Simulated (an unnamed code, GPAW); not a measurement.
**Ballistic transport through propane-1,3-diamine between two Cu chains, from relaxation to T(E)**

Aim: the conductance of propane-1,3-diamine between two Cu chains after relaxation, and whether geometry, basis or functional moves it most.

Main program and level: GPAW 26.7.0 and the unnamed code; unnamed-code plane waves; relaxation of the junction with the lead ends held; PAW set soft_1, in the first sound run; inputs show where later runs differ.

### 1. The starting structure

The cell holds 27 atoms: 12 Cu, 10 H, 2 N and 3 C. Its edges and angles: a = 9.909 Å, b = 9.000 Å, c = 33.625 Å, α = 90.0°, β = 90.0°, γ = 90.0°. Regions: left lead, 6 atoms (6 Cu); channel, 15 atoms (10 H, 2 N and 3 C); right lead, 6 atoms (6 Cu). Vacuum lies along a and b. The structure is stacked along c, and the current runs across the ab planes.

### 2. Relaxing the atoms

Transmission follows bond lengths closely, so the atoms between the held lead ends are relaxed first, from a slightly shaken start that lets symmetry break.

Input file input.yaml:

```yaml
crystal:
  lattice:
    - [9.9086644763, 0.0, 0.0]
    - [0.0, 9.0, 0.0]
    - [0.0, 0.0, 33.6246939082]
  atoms:
    - { symbol: Cu, position: [0.5, 0.5, 0.0342010548] }
    - { symbol: Cu, position: [0.5, 0.5, 0.1026031645] }
    - { symbol: Cu, position: [0.5, 0.5, 0.1710052742] }
    - { symbol: Cu, position: [0.5, 0.5, 0.2394073838] }
    - { symbol: Cu, position: [0.5037980343, 0.5025896734, 0.3086703618] }
    - { symbol: Cu, position: [0.4967235391, 0.5028900579, 0.3760615699] }
    - { symbol: H, position: [0.3363098473, 0.4132703095, 0.4262177778] }
    - { symbol: H, position: [0.3330093686, 0.5888985418, 0.4255397401] }
    - { symbol: "N", position: [0.3932364476, 0.4995143101, 0.4269981754] }
    - { symbol: H, position: [0.5403712082, 0.4020190157, 0.4624222812] }
    - { symbol: H, position: [0.5474411984, 0.5937948719, 0.4619172176] }
    - { symbol: C, position: [0.4808395705, 0.5014427576, 0.4614260947] }
    - { symbol: H, position: [0.3291569309, 0.4051896468, 0.4979589426] }
    - { symbol: H, position: [0.328673777, 0.5930260756, 0.4998479018] }
    - { symbol: C, position: [0.3917481276, 0.5042446482, 0.5000509471] }
    - { symbol: C, position: [0.4838112534, 0.4965101359, 0.5378362055] }
    - { symbol: H, position: [0.5512234484, 0.5956708039, 0.5383994273] }
    - { symbol: H, position: [0.5483745235, 0.4017549841, 0.5366888315] }
    - { symbol: "N", position: [0.3996640176, 0.499098678, 0.5738942949] }
    - { symbol: H, position: [0.3392419979, 0.5955789356, 0.5726460617] }
    - { symbol: H, position: [0.3395029138, 0.4118714514, 0.5734598224] }
    - { symbol: Cu, position: [0.5018522959, 0.5004389767, 0.6243873367] }
    - { symbol: Cu, position: [0.5011868414, 0.4981245899, 0.6922858062] }
    - { symbol: Cu, position: [0.5, 0.5, 0.7605926162] }
    - { symbol: Cu, position: [0.5, 0.5, 0.8289947258] }
    - { symbol: Cu, position: [0.5, 0.5, 0.8973968355] }
    - { symbol: Cu, position: [0.5, 0.5, 0.9657989452] }
kpoints:
  mp_grid: { grid: [1, 1, 3] }
hamiltonian:
  xc: pbe
  pseudopotentials: { kind: paw, paw: { folder: soft_1 } }
scf:
  occupations: { method: fermi_dirac, width: 0.1 }
relax:
  f_tol: 0.03
  max_steps: 80
  constraints: [{ sites: [0, 1, 2, 3, 23, 24, 25, 26] }]
```

Run with:

```bash
dft run input.yaml --threads 4 --pin off --max-ram 8192MiB --backend cpu --events-out ev --progress --plain --runs-dir out
```

Numbers of over 12 decimals in the logs are rounded to 6 here.

Log:

```text
Engine: dft, x86_64-unknown-linux-gnu
Pseudopotentials: kind: paw
Pseudopotential: Cu, paw, valence charge 19, recommended cutoff 420 eV (normal), soft_1/Cu.paw
Pseudopotential: H, paw, valence charge 1, recommended cutoff 420 eV (normal), soft_1/H.paw
Pseudopotential: N, paw, valence charge 5, recommended cutoff 420 eV (normal), soft_1/N.paw
Pseudopotential: C, paw, valence charge 4, recommended cutoff 420 eV (normal), soft_1/C.paw
Functional definition: PBE
  parameter kappa = 0.804
  parameter beta = 0.066725
  exchange = pbe_x(kappa = kappa, mu = beta*pi^2/3)
  correlation = pbe_c(beta = beta)
Crystal: 27 atoms, lattice volume = 2998.582 Å³
Basis set: ecut = 420 eV, 58599 PW (Γ), exchange–correlation on 144×128×450 points (8 copies of the dense FFT grid, shifted against one another)
Bands: 157, of which v1, the nominal top of the filled ones, is band 130 counted from 1 (129 counted from 0)
Symmetry: 1 space group operations
Space group: P1 (ITA 1), of the structure as read, at distance tolerance 1.4e-4 Å
k-points: 2 of 3 (time reversal used)
Non-local potential: Cu, projectors of the file, l = 0: 3, l = 1: 2, l = 2: 3, l = 3: 1
Non-local potential: H, projectors of the file, l = 0: 2, l = 1: 1
Non-local potential: N, projectors of the file, l = 0: 2, l = 1: 2, l = 2: 1
Non-local potential: C, projectors of the file, l = 0: 2, l = 1: 2, l = 2: 1
PAW form: soft (Blöchl's): semilocal exchange-correlation on the pseudo side does not see the compensation charge
PAW one-centre angular grid: Cu, 590 points (default); XC on 64 Gauss nodes
PAW one-centre angular grid: H, 110 points (default); XC on 64 Gauss nodes
PAW one-centre angular grid: N, 110 points (default); XC on 64 Gauss nodes
PAW one-centre angular grid: C, 110 points (default); XC on 64 Gauss nodes
Initial density: superposition of atomic densities (neutral atoms: chi_scale 0, normalization atom)
Initial wavefunctions: pseudopotential atomic-orbital guess
Functional: x = pbe(κ = 0.804, μ = 0.219515), c = pbe(β = 0.066725)
SCF iter   1: F=—  HF=-81170.922705 eV  |F-HF|=—  |Δ(HF+E_count)|=         —  Δρ=3.96e-2  dr2=3.86e1  ethr=3.10e-3  ⟨swp⟩=8.0  Hψ=1400  notcnv=0  defer=4
preconditioner: auto → LDOS  [insulator: Δε(μ)=0.276 eV  Ē_g=5.667 eV  σ=0.100 eV  W_gap=0.58  n_scr=298 (ndim 8)  ℏωp=8.5 eV  f_vac=0.787  D(μ)=21.04/eV (n_scr^D=76)  ε∞_Penn≈3.3  β→1.0]
SCF iter   2: F=—  HF=-81170.212183 eV  |F-HF|=—  |Δ(HF+E_count)|=   7.11e-1  Δρ=4.12e-2  dr2=3.53e1  ethr=3.10e-3  ⟨swp⟩=9.5  Hψ=1349  notcnv=0  defer=10
SCF iter   3: F=—  HF=-81162.136998 eV  |F-HF|=—  |Δ(HF+E_count)|=    8.08e0  Δρ=2.50e-2  dr2=1.36e1  ethr=3.10e-3  ⟨swp⟩=7.5  Hψ=1063  notcnv=0  defer=19
SCF iter   4: F=—  HF=-81160.578419 eV  |F-HF|=—  |Δ(HF+E_count)|=    1.56e0  Δρ=4.55e-3  dr2=6.43e-1  ethr=3.10e-3  ⟨swp⟩=8.0  Hψ=952  notcnv=0  defer=5
SCF iter   5: F=—  HF=-81160.532505 eV  |F-HF|=—  |Δ(HF+E_count)|=   4.59e-2  Δρ=1.41e-3  dr2=3.82e-2  ethr=2.47e-4  ⟨swp⟩=2.0  Hψ=555  notcnv=0  defer=21
SCF iter   6: F=—  HF=-81160.575059 eV  |F-HF|=—  |Δ(HF+E_count)|=   4.26e-2  Δρ=1.20e-3  dr2=3.04e-2  ethr=1.47e-5  ⟨swp⟩=2.0  Hψ=581  notcnv=0  defer=21
SCF iter   7: F=—  HF=-81160.587017 eV  |F-HF|=—  |Δ(HF+E_count)|=   1.20e-2  Δρ=7.09e-4  dr2=1.16e-2  ethr=1.17e-5  ⟨swp⟩=2.0  Hψ=523  notcnv=0  defer=21
SCF iter   8: F=—  HF=-81160.590184 eV  |F-HF|=—  |Δ(HF+E_count)|=   3.17e-3  Δρ=2.47e-4  dr2=1.73e-3  ethr=4.46e-6  ⟨swp⟩=2.0  Hψ=403  notcnv=0  defer=21
SCF iter   9: F=—  HF=-81160.590652 eV  |F-HF|=—  |Δ(HF+E_count)|=   4.67e-4  Δρ=1.03e-4  dr2=3.26e-4  ethr=6.65e-7  ⟨swp⟩=2.0  Hψ=499  notcnv=0  defer=21
SCF iter  10: F=—  HF=-81160.591134 eV  |F-HF|=—  |Δ(HF+E_count)|=   4.82e-4  Δρ=5.66e-5  dr2=9.40e-5  ethr=1.25e-7  ⟨swp⟩=2.0  Hψ=496  notcnv=0  defer=21
SCF iter  11: F=—  HF=-81160.591247 eV  |F-HF|=—  |Δ(HF+E_count)|=   1.14e-4  Δρ=4.65e-5  dr2=5.93e-5  ethr=3.62e-8  ⟨swp⟩=2.0  Hψ=423  notcnv=0  defer=21
SCF iter  12: F=—  HF=-81160.591266 eV  |F-HF|=—  |Δ(HF+E_count)|=   1.88e-5  Δρ=2.81e-5  dr2=2.64e-5  ethr=2.28e-8  ⟨swp⟩=2.0  Hψ=415  notcnv=0  defer=21
SCF iter  13: F=-81160.591289 eV  HF=-81160.591279 eV  |F-HF|=9.39e-6  |Δ(HF+E_count)|=   1.34e-5  Δρ=1.45e-5  dr2=6.39e-6  ethr=8.65e-9  ⟨swp⟩=4.0  Hψ=846  notcnv=0
SCF 1 converged in 13 iterations: F = -81160.591289 eV  dr2 = 6.39e-6
  greatest PAW one-centre occupation: 1.000 electrons in one spin orbital (limit 2), on the Cu atom at site 2 (counted from 0), in its partial waves of l = 0
relax step   1: F+E_penalty+E_count = -81160.59128888 eV  Δ(F+E_penalty+E_count) = +0.000e0 eV  max|allowed force component| = 3.658e0 eV/Å  Δτ_max = 0.0000 Å  (13 SCF iters, dr2 threshold 2.25e-5 eV, accepted)
Initial density: handed on by an earlier stage of this run
Initial wavefunctions: those handed on with the density
iter 1 solved again at ethr=1.34e-4 eV; its pass at ethr=3.10e-3 eV (dr2=3.48e-1 eV) is discarded
SCF iter   1: F=—  HF=-81161.149115 eV  |F-HF|=—  |Δ(HF+E_count)|=         —  Δρ=5.28e-3  dr2=3.82e-1  ethr=1.34e-4  ⟨swp⟩=2.0  Hψ=1177  notcnv=0  defer=21
preconditioner: auto → LDOS  [metal: Δε(μ)=0.259 eV  Ē_g=5.492 eV  σ=0.100 eV  W_gap=0.49  n_scr=298 (ndim 8)  ℏωp=8.6 eV  f_vac=0.805  D(μ)=12.11/eV (n_scr^D=32)  β→1.0]
SCF iter   2: F=—  HF=-81161.152730 eV  |F-HF|=—  |Δ(HF+E_count)|=   3.61e-3  Δρ=3.08e-3  dr2=2.31e-1  ethr=1.34e-4  ⟨swp⟩=3.0  Hψ=512  notcnv=0  defer=21
SCF iter   3: F=—  HF=-81161.095653 eV  |F-HF|=—  |Δ(HF+E_count)|=   5.71e-2  Δρ=1.94e-3  dr2=7.10e-2  ethr=8.88e-5  ⟨swp⟩=3.0  Hψ=574  notcnv=0  defer=21
SCF iter   4: F=—  HF=-81161.083213 eV  |F-HF|=—  |Δ(HF+E_count)|=   1.24e-2  Δρ=5.50e-4  dr2=5.99e-3  ethr=2.73e-5  ⟨swp⟩=2.0  Hψ=649  notcnv=0  defer=21
SCF iter   5: F=—  HF=-81161.082313 eV  |F-HF|=—  |Δ(HF+E_count)|=   9.01e-4  Δρ=1.08e-4  dr2=2.18e-4  ethr=2.31e-6  ⟨swp⟩=2.5  Hψ=441  notcnv=0  defer=21
SCF iter   6: F=—  HF=-81161.082496 eV  |F-HF|=—  |Δ(HF+E_count)|=   1.83e-4  Δρ=7.70e-5  dr2=1.26e-4  ethr=8.39e-8  ⟨swp⟩=2.0  Hψ=499  notcnv=0  defer=21
SCF iter   7: F=-81161.082570 eV  HF=-81161.082521 eV  |F-HF|=4.88e-5  |Δ(HF+E_count)|=   2.48e-5  Δρ=2.00e-5  dr2=1.07e-5  ethr=3.85e-8  ⟨swp⟩=3.0  Hψ=1002  notcnv=0
SCF 2 converged in 7 iterations: F = -81161.082570 eV  dr2 = 1.07e-5
relax step   2: F+E_penalty+E_count = -81161.08256957 eV  Δ(F+E_penalty+E_count) = -4.913e-1 eV  max|allowed force component| = 1.141e0 eV/Å  Δτ_max = 0.0999 Å  (7 SCF iters, dr2 threshold 1.00e-4 eV, accepted)
SCF iter   1: F=—  HF=-81161.358852 eV  |F-HF|=—  |Δ(HF+E_count)|=         —  Δρ=5.88e-3  dr2=6.28e-1  ethr=2.06e-3  ⟨swp⟩=4.5  Hψ=704  notcnv=0  defer=21
[...]
relax step   7: F+E_penalty+E_count = -81161.60560300 eV  Δ(F+E_penalty+E_count) = -9.777e-3 eV  max|allowed force component| = 2.675e-1 eV/Å  Δτ_max = 0.1079 Å  (10 SCF iters, dr2 threshold 2.25e-6 eV, accepted)
relax step   8: F+E_penalty+E_count = -81161.61251205 eV  Δ(F+E_penalty+E_count) = -6.909e-3 eV  max|allowed force component| = 2.918e-2 eV/Å  Δτ_max = 0.0574 Å  (7 SCF iters, dr2 threshold 5.79e-6 eV, accepted)
relax step   9: F+E_penalty+E_count = -81161.61251441 eV  Δ(F+E_penalty+E_count) = -2.359e-6 eV  max|allowed force component| = 2.938e-2 eV/Å  Δτ_max = 0.0000 Å  (5 SCF iters, accepted)
relax step  10: F+E_penalty+E_count = -81161.61711875 eV  Δ(F+E_penalty+E_count) = -4.604e-3 eV  max|allowed force component| = 9.332e-2 eV/Å  Δτ_max = 0.0830 Å  (11 SCF iters, accepted)
relax step  11: F+E_penalty+E_count = -81161.62554957 eV  Δ(F+E_penalty+E_count) = -8.431e-3 eV  max|allowed force component| = 1.339e-1 eV/Å  Δτ_max = 0.1944 Å  (8 SCF iters, dr2 threshold 8.71e-6 eV, accepted)
relax step  12: F+E_penalty+E_count = -81161.63119456 eV  Δ(F+E_penalty+E_count) = -5.645e-3 eV  max|allowed force component| = 7.408e-2 eV/Å  Δτ_max = 0.1912 Å  (8 SCF iters, dr2 threshold 1.79e-5 eV, accepted)
relax step  13: F+E_penalty+E_count = -81161.63316595 eV  Δ(F+E_penalty+E_count) = -1.971e-3 eV  max|allowed force component| = 1.430e-2 eV/Å  Δτ_max = 0.1421 Å  (8 SCF iters, dr2 threshold 1.68e-6 eV, accepted)
relax step  14: F+E_penalty+E_count = -81161.63316676 eV  Δ(F+E_penalty+E_count) = -8.152e-7 eV  max|allowed force component| = 1.444e-2 eV/Å  Δτ_max = 0.0000 Å  (5 SCF iters, accepted)
relax step  15: F+E_penalty+E_count = -81161.63355303 eV  Δ(F+E_penalty+E_count) = -3.863e-4 eV  max|allowed force component| = 1.207e-2 eV/Å  Δτ_max = 0.0324 Å  (8 SCF iters, accepted)
SCF iter   1: F=—  HF=-81161.639585 eV  |F-HF|=—  |Δ(HF+E_count)|=         —  Δρ=1.51e-3  dr2=2.76e-2  ethr=1.34e-4  ⟨swp⟩=4.0  Hψ=816  notcnv=0  defer=19
preconditioner: auto → LDOS  [insulator: Δε(μ)=0.323 eV  Ē_g=5.459 eV  σ=0.100 eV  W_gap=0.61  n_scr=298 (ndim 8)  ℏωp=8.6 eV  f_vac=0.803  D(μ)=9.93/eV (n_scr^D=24)  ε∞_Penn≈3.5  β→1.0]
SCF iter   2: F=—  HF=-81161.637274 eV  |F-HF|=—  |Δ(HF+E_count)|=   2.31e-3  Δρ=5.17e-4  dr2=9.90e-3  ethr=1.06e-5  ⟨swp⟩=3.0  Hψ=612  notcnv=0  defer=19
SCF iter   3: F=—  HF=-81161.634211 eV  |F-HF|=—  |Δ(HF+E_count)|=   3.06e-3  Δρ=3.20e-4  dr2=1.98e-3  ethr=3.81e-6  ⟨swp⟩=3.0  Hψ=558  notcnv=0  defer=19
SCF iter   4: F=—  HF=-81161.634034 eV  |F-HF|=—  |Δ(HF+E_count)|=   1.77e-4  Δρ=2.64e-4  dr2=1.25e-3  ethr=7.61e-7  ⟨swp⟩=2.0  Hψ=557  notcnv=0  defer=19
SCF iter   5: F=—  HF=-81161.633824 eV  |F-HF|=—  |Δ(HF+E_count)|=   2.10e-4  Δρ=9.60e-5  dr2=1.69e-4  ethr=4.80e-7  ⟨swp⟩=2.0  Hψ=335  notcnv=0  defer=19
SCF iter   6: F=—  HF=-81161.633817 eV  |F-HF|=—  |Δ(HF+E_count)|=   7.06e-6  Δρ=2.62e-5  dr2=1.33e-5  ethr=6.50e-8  ⟨swp⟩=2.0  Hψ=413  notcnv=0  defer=19
SCF iter   7: F=—  HF=-81161.633978 eV  |F-HF|=—  |Δ(HF+E_count)|=   1.61e-4  Δρ=6.97e-6  dr2=1.09e-6  ethr=5.12e-9  ⟨swp⟩=2.0  Hψ=533  notcnv=0  defer=19
SCF iter   8: F=—  HF=-81161.633978 eV  |F-HF|=—  |Δ(HF+E_count)|=   1.22e-7  Δρ=3.29e-6  dr2=2.99e-7  ethr=4.19e-10  ⟨swp⟩=2.0  Hψ=494  notcnv=0  defer=19
SCF iter   9: F=-81161.633978 eV  HF=-81161.633978 eV  |F-HF|=6.43e-8  |Δ(HF+E_count)|=   2.11e-8  Δρ=8.82e-7  dr2=2.92e-8  ethr=3.85e-11  ⟨swp⟩=4.0  Hψ=985  notcnv=0
SCF 16 converged in 9 iterations: F = -81161.633978 eV  dr2 = 2.92e-8
relax step  16: F+E_penalty+E_count = -81161.63397795 eV  Δ(F+E_penalty+E_count) = -4.249e-4 eV  max|allowed force component| = 2.127e-2 eV/Å  Δτ_max = 0.0539 Å  (9 SCF iters, accepted)
SCF converged after 9 iterations
Free energy (F): -81161.633978 eV
Harris-Foulkes:  -81161.633978 eV  (|F-HF|=6.43e-8)
Internal energy: -81161.255134 eV  (E = F + TS)
E sigma→0 (E₀):  -81161.444556 eV
Entropy (-TS):   -0.378844 eV (-14.031 meV/atom)
Fermi energy:    -2.962867 eV
--- Per-component energies (eV) ---
  E_band       = -8851.682484
  E_kinetic    = 3801.391383
  E_local      = -134247.238777  (includes V_loc(G=0)·N_el)
  E_nonlocal   = 10995.589747
  E_hartree    = 60647.110319
  E_xc         = -1132.539049
  E_vxc        = -1446.210540  (∫ρ·V_xc dr)
  E_paw        = -22491.612715  (= ΣΔE_a)
  E_vpaw       = -9249.431106  (= ΣTr[D̂ρ^β])
  E_aug_tail   = 0.002753  (compensation charges beyond the density's cutoff)
  E_ewald      = 1266.041205
  E_smearing   = -0.378844  (= −TS)
  E_closure    = 0.000000  (closes the sum)
  Σ components = -81161.633978   (vs F -81161.633978, Δ=0.00e0)
--- Forces (eV/Å), atoms counted from 1 ---
  atom   1  Cu    -0.00721195     0.00062769     0.06061597
  atom   2  Cu     0.00854917     0.00049040    -0.08834131
  atom   3  Cu     0.06974576     0.00277246     0.16439259
  atom   4  Cu    -0.07150318    -0.00420817     0.25584215
  atom   5  Cu     0.00259313    -0.00294313     0.00190266
  atom   6  Cu     0.00065262    -0.00010681    -0.00425357
  atom   7  H      0.00093795     0.00115719    -0.00326731
  atom   8  H     -0.00000066    -0.00002702    -0.00361737
  atom   9  N     -0.00274158    -0.00210257     0.01526281
  atom  10  H     -0.00209524    -0.00206142     0.00089290
  atom  11  H     -0.00146947    -0.00118116     0.00039040
  atom  12  C      0.01287729     0.00477031    -0.00798114
  atom  13  H      0.00024903    -0.00016265     0.00049845
  atom  14  H      0.00002411     0.00093449    -0.00036769
  atom  15  C     -0.02126593    -0.00043842     0.00049227
  atom  16  C      0.01167068    -0.00420778     0.00645637
  atom  17  H     -0.00157462     0.00193592     0.00016989
  atom  18  H     -0.00088562    -0.00002741     0.00007680
  atom  19  N     -0.00330830     0.00523354    -0.01383652
  atom  20  H     -0.00099213    -0.00031411     0.00335784
  atom  21  H      0.00017899     0.00116228     0.00320014
  atom  22  Cu     0.00519909    -0.00165072     0.00377010
  atom  23  Cu     0.00029450     0.00346197    -0.00197672
  atom  24  Cu    -0.06781015     0.01859240    -0.25687254
  atom  25  Cu     0.06683407    -0.02090420    -0.16456941
  atom  26  Cu     0.00823918    -0.00194788     0.08834591
  atom  27  Cu    -0.00714293     0.00116229    -0.06061707
  max |Σ_I F_I| component: 4.38e-5 eV/Å
--- Relaxed structure (16 steps of the walk, 16 accepted, 0 SCFs on fresh bases) ---
  F+E_penalty+E_count = -81161.63397795 eV   max|allowed force component| = 2.127e-2 eV/Å
  atoms:
    - { symbol: Cu, position: [0.5, 0.5, 0.0342010548] }
    - { symbol: Cu, position: [0.5, 0.5, 0.1026031645] }
    - { symbol: Cu, position: [0.5, 0.5, 0.1710052742] }
    - { symbol: Cu, position: [0.5, 0.5, 0.2394073838] }
    - { symbol: Cu, position: [0.604814, 0.505136, 0.302985] }
    - { symbol: Cu, position: [0.529703, 0.501050, 0.367858] }
    - { symbol: H, position: [0.387420, 0.414089, 0.424189] }
    - { symbol: H, position: [0.395909, 0.595159, 0.425000] }
    - { symbol: N, position: [0.454399, 0.501075, 0.424386] }
    - { symbol: H, position: [0.597822, 0.392278, 0.459936] }
    - { symbol: H, position: [0.607832, 0.587871, 0.460631] }
    - { symbol: C, position: [0.536919, 0.494098, 0.461465] }
    - { symbol: H, position: [0.380778, 0.404009, 0.499534] }
    - { symbol: H, position: [0.391616, 0.599959, 0.500334] }
    - { symbol: C, position: [0.452801, 0.497520, 0.499955] }
    - { symbol: C, position: [0.536396, 0.489693, 0.538500] }
    - { symbol: H, position: [0.608014, 0.582668, 0.540071] }
    - { symbol: H, position: [0.596490, 0.387176, 0.539368] }
    - { symbol: N, position: [0.453429, 0.493749, 0.575523] }
    - { symbol: H, position: [0.396579, 0.589073, 0.575686] }
    - { symbol: H, position: [0.384970, 0.408209, 0.574851] }
    - { symbol: Cu, position: [0.527393, 0.483308, 0.632146] }
    - { symbol: Cu, position: [0.600242, 0.464421, 0.697063] }
    - { symbol: Cu, position: [0.5, 0.5, 0.7605926162] }
    - { symbol: Cu, position: [0.5, 0.5, 0.8289947258] }
    - { symbol: Cu, position: [0.5, 0.5, 0.8973968355] }
    - { symbol: Cu, position: [0.5, 0.5, 0.9657989452] }
```

The job ended after 5.2 min (4 threads of Intel Xeon Platinum 8488C (Sapphire Rapids), shared host; peak memory 4.1 GiB; 19 min of CPU time).

Relaxation path:

| step | energy less that of the first step (eV) | largest force component (eV/Å) |
| --- | --- | --- |
| 1 | 0.0000 | 3.6577 |
| 2 | -0.4913 | 1.1412 |
| 3 | -0.6693 | 0.3576 |
| 4 | -0.8076 | 0.7878 |
| 5 | -0.9382 | 0.5869 |
| 6 | -1.0045 | 0.1669 |
| 7 | -1.0143 | 0.2675 |
| 8 | -1.0212 | 0.0292 |
| 9 | -1.0212 | 0.0294 |
| 10 | -1.0258 | 0.0933 |
| 11 | -1.0343 | 0.1339 |
| 12 | -1.0399 | 0.0741 |
| 13 | -1.0419 | 0.0143 |
| 14 | -1.0419 | 0.0144 |
| 15 | -1.0423 | 0.0121 |
| 16 | -1.0427 | 0.0213 |

The atoms that moved most (Å):

```
atom     dx      dy      dz  length
Cu23  0.982  -0.303   0.161   1.040
 Cu5  1.001   0.023  -0.191   1.019
 H14  0.624   0.062   0.016   0.627
  H8  0.623   0.056  -0.018   0.626
  N9  0.606   0.014  -0.088   0.613
 C15  0.605  -0.061  -0.003   0.608
 H11  0.598  -0.053  -0.043   0.602
 H10  0.569  -0.088  -0.084   0.582
```

This step gave:

| Property | Result |
| --- | --- |
| free energy | -81161.6340 eV |
| smearing term TS | 0.3788 eV |
| symmetry operations | 1 |

The relaxation lowered the energy of the cell by 1.04 eV.

(Continued in part 2 of 4.)

[Logs are printed without paths, hosts, clocks, repeated set-up lines and the standing remarks that a program may print on its own settings, such as how far it seeks lower states.]

[Hosts, paths, dates, database ids (printed as entryN), source tags and the programs' standing remarks are cut or masked in the printed files.]
